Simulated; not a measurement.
# One crystal, many levels of theory: MoSeO (2H monolayer (Janus)), part 2 of 2

Aim: the gap of MoSeO (2H monolayer (Janus)) at several levels of theory on one structure, with the time that each takes.

Density functionals, hybrids and G0W0, plane waves, PAW. Known limits of the many-body steps: finite bands, screening cutoff and k mesh; no spin-orbit coupling in G0W0; screening cutoff under 40 eV in some runs; crude mesh.

So far. Step 5 (HSE06 on the 6×6×1 mesh): Over mesh and listed points the gap is 1.457 eV, from k = Γ to k = (0.333, 0.333, 0.000). The least direct gap found is 2.726 eV, at k = (0.333, 0.333, 0.000). HSE06 against LDA: 1.457 − 0.879 = +0.578 eV. The runs also differ in mesh (9×9×1 and 6×6×1), so how much of this comes from the functional alone is not known. The program's warnings for this run: metallic iterate.

In doubt: masses and optical values from hybrid runs of this build are listed as unsure, which bears on the screening that GW takes from such a start.

## Step 7: G0W0@LDA, 6×6×1 mesh, 439 empty bands, screening to 90 eV, PAW set soft_1 files

G0W0 replaces the xc potential by a self-energy built once from the orbitals of the start. Levels are corrected in the window of bands that the input names, at points of the mesh.

This step: G0W0 on LDA, plane waves, PAW; PAW set soft_1.

input.yaml

```yaml
crystal:
  lattice:
    - [3.0092173086, 0.0, 0.0]
    - [-1.5046086543, 2.6060586348, 0.0]
    - [0.0, 0.0, 28.9]
  atoms:
    - { symbol: Mo, position: [0.3333333333, 0.6666666667, 0.5115069025] }
    - { symbol: O, position: [0.6666666667, 0.3333333333, 0.5492521945] }
    - { symbol: Se, position: [0.6666666667, 0.3333333333, 0.4507478055] }
  periodic: [true, true, false]
kpoints:
  mp_grid: { grid: [6, 6, 1] }
hamiltonian:
  xc: lda
  pseudopotentials: { kind: paw, paw: { folder: soft_1 }, xc_functional: pbe }
scf:
  occupations: { method: fixed }
  convergence: { dr2_threshold: 1.0e-10 }
gw:
  n_empty_bands: 439
  ecut_chi: 90.0
  qp_bands: [v2, c2]
  qp_kpoints: band_edges
  screening: { model: contour_deformation }
```

Run with:

```sh
$ dft run input.yaml --threads 4 --pin off --max-ram 17510MiB --backend cpu --events-out ev --progress --plain --runs-dir out
```

Numbers of over 12 decimals in the logs are rounded to 6 here.

Output:

```text
[...]
Crystal: 3 atoms, lattice volume = 226.639 Å³
Basis set: ecut = 420 eV, 4309 PW (Γ)
Bands: 22, of which v1, the nominal top of the filled ones, is band 18 counted from 1 (17 counted from 0)
Symmetry: 6 space group operations
[...]
k-points: 7 of 36 (time reversal used)
[...]
1    20     -3.2937   -16.4338    -4.0412   -21.4029  0.7047    -2.3338    -2.3658  root
[...]
6    17     -8.5987   -22.4183     3.3058   -18.9879  0.6889    -8.7237    -8.7233  root
     6    18     -6.7433   -19.8382     0.7140   -19.2830  0.7180    -6.5850    -6.5844  root
     6    19     -4.6231   -16.1670    -3.9884   -21.0827  0.7107    -3.6677    -3.6957  root
     6    20     -3.1792   -14.6817    -4.3337   -19.9252  0.7095    -2.2414    -2.2694  root
[key lines of the parts left out:]
SCF converged after 15 iterations
Free energy (F): -10782.376968 eV
Fermi energy:    -5.502906 eV
```

Elapsed: 4.1 min, on 4 threads of Arm Neoverse V1, shared host; peak memory 3.6 GiB; 16 min of CPU time.

This step gave:

- bands summed: 457
- plane waves in the screening matrix: 447
- G0W0 gap over the corrected points: 1.655 eV
- k of the valence top: 0, 0, 0
- k of the conduction bottom: 0.3333, 0.3333, 0
- starting gap on the mesh: 0.8798 eV
- Z at the valence top: 0.7092
- Z at the conduction bottom: 0.7107
- least direct G0W0 gap over the corrected points: 2.865 eV

Over all 7 irreducible mesh points the G0W0 gap is 1.655 eV, from k = Γ to k = (0.333, 0.333, 0.000). The LDA gap of this run on the mesh is 0.880 eV. The two states that bound the G0W0 gap lie that far apart at the start, so the correction of the gap is 1.655 − 0.880 = +0.775 eV. The program's warnings for this run: metallic iterate.

## Step 8: G0W0@HSE06, 6×6×1 mesh, 204 empty bands, screening to 54 eV, PAW set soft_1 files

This step: G0W0 on HSE06, plane waves, PAW; PAW set soft_1.

input.yaml, the sections that differ from step 7:

```yaml
hamiltonian:
  xc: hse06
  pseudopotentials: { kind: paw, paw: { folder: soft_1 } }
scf:
  occupations: { method: fixed }
gw:
  n_empty_bands: 204
  ecut_chi: 54.0
  qp_bands: [v2, c2]
  qp_kpoints: band_edges
  screening: { model: contour_deformation }
# crystal, kpoints: as in step 7
```

Output:

```text
[...]
Crystal: 3 atoms, lattice volume = 226.639 Å³
Basis set: ecut = 420 eV, 4309 PW (Γ)
Bands: 22, of which v1, the nominal top of the filled ones, is band 18 counted from 1 (17 counted from 0)
Symmetry: 6 space group operations
[...]
k-points: 7 of 36 (time reversal used)
[...]
1    19     -3.3823   -14.0512    -3.4441   -18.2335  0.7626    -2.6319    -2.6441  root
     1    20     -2.7726   -15.9826    -3.5228   -20.3268  0.7460    -1.9338    -1.9513  root
[...]
6    17     -9.2970   -22.0509     3.1699   -19.3001  0.7300    -8.8832    -8.8779  root
     6    18     -7.0033   -19.7807     0.9423   -19.2176  0.7546    -6.6263    -6.6242  root
     6    19     -4.2773   -16.0863    -3.4404   -20.3675  0.7496    -3.4220    -3.4365  root
     6    20     -2.6262   -14.1163    -3.8311   -18.6700  0.7515    -1.8891    -1.9037  root
[key lines of the parts left out:]
Free energy (F): -10996.459450 eV
Fermi energy:    -5.733818 eV
```

Elapsed: 3.1 min, on 4 threads; peak memory 2.8 GiB.

This step gave:

| Quantity | Value |
| --- | --- |
| bands summed | 222 |
| plane waves in the screening matrix | 197 |
| G0W0 gap over the corrected points | 1.867 eV |
| k of the valence top | 0, 0, 0 |
| k of the conduction bottom | 0.3333, 0.3333, 0 |
| starting gap on the mesh | 1.457 eV |
| Z at the valence top | 0.7506 |
| Z at the conduction bottom | 0.7496 |
| least direct G0W0 gap over the corrected points | 3.188 eV |

Over all 7 irreducible mesh points the G0W0 gap is 1.867 eV, from k = Γ to k = (0.333, 0.333, 0.000). The HSE06 gap of this run on the mesh is 1.457 eV. The two states that bound the G0W0 gap lie that far apart at the start, so the correction of the gap is 1.867 − 1.457 = +0.410 eV. G0W0@HSE06 against G0W0@LDA with 222 bands (a further run, in the table below): 1.867 − 1.684 = +0.183 eV, with the same mesh, files and cutoffs, and both edges at the same k points. The program's warnings for this run: metallic iterate.

## Step 9: The ladder

Each gap is the least one over the points named; times are wall times on shared hosts, not benchmarks. A G0W0 time includes the run's own self-consistent start. Runs with listed points see these and the mesh alone, so an edge that moves elsewhere is missed. Rows marked * are further runs, not shown as steps, whose inputs differ from the G0W0 step on the same start in the columns given; solver thresholds can differ too.

| level | mesh | files, cutoff | bands summed, screening | points | gap (eV) | valence top | conduction bottom | least direct gap (eV) | time |
| --- | --- | --- | --- | --- | --- | --- | --- | --- | --- |
| LDA | 9×9×1 | soft_1 PAW, 420 eV | - | mesh and path | 0.879 | Γ | (0.333, 0.333, 0.000) | 2.116 | 5.1 s |
| LDA+SOC | 9×9×1 | soft_1 PAW, 420 eV | - | mesh and path | 0.864 | Γ | (0.333, 0.333, 0.000) | 2.029 | 31 s |
| r2SCAN | 9×9×1 | soft_1 PAW, 500 eV | - | mesh and listed points | 0.996 | Γ | (0.333, 0.333, 0.000) | 2.241 | 7.9 s |
| HSE06 | 6×6×1 | soft_1 PAW, 420 eV | - | mesh and listed points | 1.457 | Γ | (0.333, 0.333, 0.000) | 2.726 | 55 s |
| PBE0 | 6×6×1 | soft_1 PAW, 420 eV | - | mesh and listed points | 2.145 | Γ | (0.333, 0.333, 0.000) | 3.426 | 52 s |
| G0W0@LDA* | 6×6×1 | soft_1 PAW, 420 eV | 90, 27 eV | all 7 irreducible mesh points | 1.890 | Γ | (0.333, 0.333, 0.000) | 2.870 | 15 s |
| G0W0@LDA* | 6×6×1 | soft_1 PAW, 420 eV | 222, 54 eV | all 7 irreducible mesh points | 1.684 | Γ | (0.333, 0.333, 0.000) | 2.879 | 52 s |
| G0W0@LDA | 6×6×1 | soft_1 PAW, 420 eV | 457, 90 eV | all 7 irreducible mesh points | 1.655 | Γ | (0.333, 0.333, 0.000) | 2.865 | 4.1 min |
| G0W0@LDA* | 6×6×1 | soft_1 PAW, 420 eV | 825, 135 eV | all 7 irreducible mesh points | 1.676 | Γ | (0.333, 0.333, 0.000) | 2.878 | 18 min |
| G0W0@LDA* | 9×9×1 | soft_1 PAW, 420 eV | 222, 54 eV | 11 of 12 irreducible mesh points | 1.683 | Γ | (0.333, 0.333, 0.000) | 2.877 | 2.8 min |
| G0W0@LDA* | 3×3×1 | soft_1 PAW, 420 eV | 222, 54 eV | all 3 irreducible mesh points | 1.598 | Γ | (0.333, 0.333, 0.000) | 2.746 | 14 s |
| G0W0@HSE06 | 6×6×1 | soft_1 PAW, 420 eV | 222, 54 eV | all 7 irreducible mesh points | 1.867 | Γ | (0.333, 0.333, 0.000) | 3.188 | 3.1 min |

## Step 10: Results

```
LDA, over mesh and path                                         : 0.879 eV
LDA+SOC, over mesh and path                                     : 0.864 eV
r2SCAN, over mesh and listed points                             : 0.996 eV
HSE06, over mesh and listed points                              : 1.457 eV
PBE0, over mesh and listed points                               : 2.145 eV
G0W0@LDA (457 bands, 6×6×1), over all 7 irreducible mesh points : 1.655 eV
G0W0@HSE06, over all 7 irreducible mesh points                  : 1.867 eV
known limits                                                    : finite bands, screening cutoff and k mesh; no spin-orbit coupling in G0W0; screening cutoff under 40 eV in some runs; crude mesh
```

In words: The rows run from 0.864 eV (LDA+SOC) to 2.145 eV (PBE0). They differ in mesh, plane-wave cutoff, bands and screening cutoff of G0W0 and the points over which the gap was sought as well as in level, so only pairs that share these are like for like. LDA+SOC against LDA: 0.864 − 0.879 = −0.015 eV, with the same mesh, set of files (read in its fully relativistic form for the spin-orbit run) and cutoff, and both edges at the same k points. PBE0 against HSE06: 2.145 − 1.457 = +0.688 eV, with the same mesh, files and cutoff, and both edges at the same k points. G0W0@HSE06 against G0W0@LDA with 222 bands: 1.867 − 1.684 = +0.183 eV, with the same mesh, files and cutoffs, and both edges at the same k points. G0W0@LDA (457 bands, 6×6×1) moves the gap of its own start on the mesh by 1.655 − 0.880 = +0.775 eV, between the same two levels. Both edges that LDA shows over mesh and path lie at k points where levels were corrected. Levels at other points were not corrected, so a lower G0W0 gap elsewhere in the zone is not ruled out. G0W0@HSE06 moves the gap of its own start on the mesh by 1.867 − 1.457 = +0.410 eV, between the same two levels. Both edges that HSE06 shows over mesh and listed points lie at k points where levels were corrected. Levels at other points were not corrected, so a lower G0W0 gap elsewhere in the zone is not ruled out. What spin-orbit coupling does to the G0W0 levels was not computed, so no sum with the G0W0 gap is formed. For G0W0@LDA: from 90 bands and 27 eV to 825 bands and 135 eV the gap moves by 1.676 − 1.890 = −0.214 eV (rung by rung 1.890, 1.684, 1.655, 1.676 eV); bands and screening cutoff rise together, so their parts are not told apart. The gap turns back along the series (1.890, 1.684, 1.655, 1.676 eV), so no line is drawn and the limit is not known. The other G0W0 rows are shown at one basis each (222 bands), so their distance from the limit is not known here. With the 9×9×1 mesh in place of the 6×6×1 mesh and all else as in the G0W0@LDA row with 222 bands, the gap differs by 1.683 − 1.684 = −0.001 eV, and that of the start by 0.879 − 0.880 = −0.001 eV. With the 3×3×1 mesh in place of the 6×6×1 mesh and all else as in the G0W0@LDA row with 222 bands, the gap differs by 1.598 − 1.684 = −0.086 eV, and that of the start by 0.888 − 0.880 = +0.008 eV. For G0W0@LDA (457 bands, 6×6×1): the program's warnings for this run: metallic iterate. For G0W0@HSE06: the program's warnings for this run: metallic iterate. For the further run with 90 bands on the 6×6×1 mesh, the program warns: metallic iterate. For the further run with 222 bands on the 6×6×1 mesh, the program warns: metallic iterate. For the further run with 825 bands on the 6×6×1 mesh, the program warns: metallic iterate. For the further run with 222 bands on the 9×9×1 mesh, the program warns: metallic iterate. For the further run with 222 bands on the 3×3×1 mesh, the program warns: metallic iterate. The G0W0 runs are scalar-relativistic. G0W0 is shown with one set of atomic data (soft_1 PAW), so the error from the files is not known here. A screening cutoff under 40 eV is crude: G0W0@LDA with 90 bands at 27 eV. The 3×3×1 mesh is crude for this cell: the images of its supercell lie only 9 Å apart.

[Paths, hosts, dates, memory and timing lines, banners, echoed tables and standing remarks are left out of the program output.]

[Logs are printed without paths, hosts, clocks, repeated set-up lines and the standing remarks that a program may print on its own settings, such as how far it seeks lower states.]

[Runs of the session that timed out or met a known fault of the program may be left out.]

[Cells called generated may have been cut or substituted from an entry of the Crystallography Open Database or the Materials Project.]

[Hosts, paths, dates, database ids (printed as entryN), source tags and the programs' standing remarks are cut or masked in the printed files.]
